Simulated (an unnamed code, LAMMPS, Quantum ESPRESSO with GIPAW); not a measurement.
# Si4Al6O17: 27Al MQMAS, from peak positions to sites

The model is an aluminosilicate glass of 27 atoms, Si4Al6O17, relaxed by DFT; shifts by GIPAW (PBE, against aqueous Al3+), field gradients by PAW. The triple-quantum MAS spectrum is simulated at 16.4 T (182.1 MHz, spin 5/2), sheared, with both axes in ppm so that δ_F1 = δ_iso − (10/17) δ_QIS and the centre of gravity δ_F2 = δ_iso + δ_QIS.

```csv
ridge,atoms,δ_F1 (ppm),δ_F2 (ppm)
1,1,97.21,3.90
2,1,96.06,7.58
3,1,92.12,50.11
4,1,87.00,21.95
5,1,85.30,20.15
6,1,83.54,7.74
```

**Question.** Find δ_iso and P_Q for each ridge.

δ_iso = (17 δ_F1 + 10 δ_F2) / 27 and δ_QIS = (17/27)(δ_F2 − δ_F1) = −6000 (P_Q/ν0)² ppm, with P_Q = |C_Q| (1 + η²/3)^½.

```csv
ridge,δ_iso (ppm),P_Q (MHz),surroundings in the model,mean bond (Å),bridge angle (°)
1,62.7,18.02,Al[4],1.777,155
2,63.3,17.55,Al[4],1.798,160
3,76.6,12.09,Al[4],1.791,115
4,62.9,15.04,Al[4],1.774,153
5,61.2,15.06,Al[4],1.808,137
6,55.5,16.24,Al[4],1.811,144
```

The last columns come from the model and can't be read from the spectrum alone. Sites with P_Q over about 8 MHz are hard to excite and would be weak in a measured spectrum. A cell this small, quenched at 50 K/ps, samples local units but gives no reliable shares of them. Strain and the lack of motion tend to raise the couplings of tetrahedral and modifier sites above measured ones. In tests on four oxide crystals this set-up gave field gradients 4 to 9 % above those of a second PAW code at oxygen, and 6 % below at Al in corundum. The k mesh (2×2×2, shifted) is coarse and was not converged for this cell. The reference line of 27Al has a scatter of 4.0 ppm.

Wall times in the study that this comes from, which may hold more runs than are used here (PBE, Al6Si4O17, 27 atoms, k-mesh 2×2×2), on shared hosts:

| program | run | cutoff | hardware | wall time |
| --- | --- | --- | --- | --- |
| unnamed code | SCF and fields at the nuclei | 420 eV | 4 threads of Arm Neoverse V1 | 7.3 s |

Each time is that of one step. Some steps read the files of earlier runs, which need not all be listed here.

[Logs are printed without paths, hosts, clocks, repeated set-up lines and the standing remarks that a program may print on its own settings, such as how far it seeks lower states.]

[Hosts, paths, dates, database ids (printed as entryN), source tags and the programs' standing remarks are cut or masked in the printed files.]

[Where a shifted k mesh is named, it is that of the shielding runs; field gradients and relaxations by the unnamed code can have run on the unshifted mesh.]

[This study's Quantum ESPRESSO runs used a patched development version (8.0dev).]
